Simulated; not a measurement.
## 1T-SiO2 monolayer: gap against applied field, fitted and tested on a withheld row

System: 1T-SiO2 monolayer, 2 O and 1 Si in the cell. Cell as run: a = 2.686, b = 2.686, c = 19.835 Å, angles 90.0, 90.0, 120.0°, 3 atoms. From the study “1T-SiO2 monolayer in a perpendicular field”.

Method: plane-wave DFT, PBE-D4, built-in PAW; response to a field along the normal, atoms held. Semilocal functionals give gaps that are too small, and excitons are not included.

The smaller of the gaps on the path and on the k-mesh, counted as 0 under 0.03 eV; in a wide-gap layer a fall can come from a state in the tilted vacuum.

The table, with one value held back:

| applied field (V/Å) | gap (eV) |
| --- | --- |
| -0.05 | 6.7424 |
| 0 | ? |
| 0.05 | 6.7424 |
| 0.1 | 6.7401 |
| 0.2 | 6.7304 |
| 0.3 | 6.7114 |

Q: Choose a law, fit it, and give the withheld gap (applied field = 0 V/Å).

**Law.** A field shifts band edges to first order where they sit on different layers and to second order through mixing, so the gap is fitted as a parabola in the field. In symbols, E_g = c0 + c1 F + c2 F², with gap in eV.

**Fit.** Least squares on 5 rows gives c0 = 6.74343, c1 = 0.0063084 and c2 = -0.373899.

| applied field (V/Å) | computed | fit | computed − fit |
| --- | --- | --- | --- |
| -0.05 | 6.7424 | 6.74218 | 0.00022 |
| 0.05 | 6.7424 | 6.74281 | -0.00041 |
| 0.1 | 6.7401 | 6.74032 | -0.00022 |
| 0.2 | 6.7304 | 6.72974 | 0.00066 |
| 0.3 | 6.7114 | 6.71167 | -0.00027 |

The linear term is 0.00631 eV per V/Å and the quadratic one -0.374 eV per (V/Å)².

**Prediction.** At applied field = 0 V/Å the law predicts 6.74343 eV. The computed value is 6.7431 eV, 0.00033 below the prediction (under 0.1 % of it). The row lies between fitted rows, so this is an interpolation. The miss is about equal to the rms residual of the fit, 0.00040.

Wall times in the study that this comes from, which may hold more runs than are used here (PBE-D4, SiO2, 3 atoms, k-mesh 24×24×1, cutoff 420 eV), all on 2 threads of Intel Xeon 6975P-C (Granite Rapids), shared host:

| run | runs | wall time |
| --- | --- | --- |
| SCF, bands and DOS | 2 | 18 s each |
| SCF and bands | 4 | 7 to 7.8 s each |

[Hosts, paths, dates, database ids (printed as entryN), source tags and the programs' standing remarks are cut or masked in the printed files.]

[Maps of the electrostatic potential energy from the program leave out the sawtooth potential of an applied field or a dipole correction, so their vacuum need not be flat; planar profiles and work functions include it.]
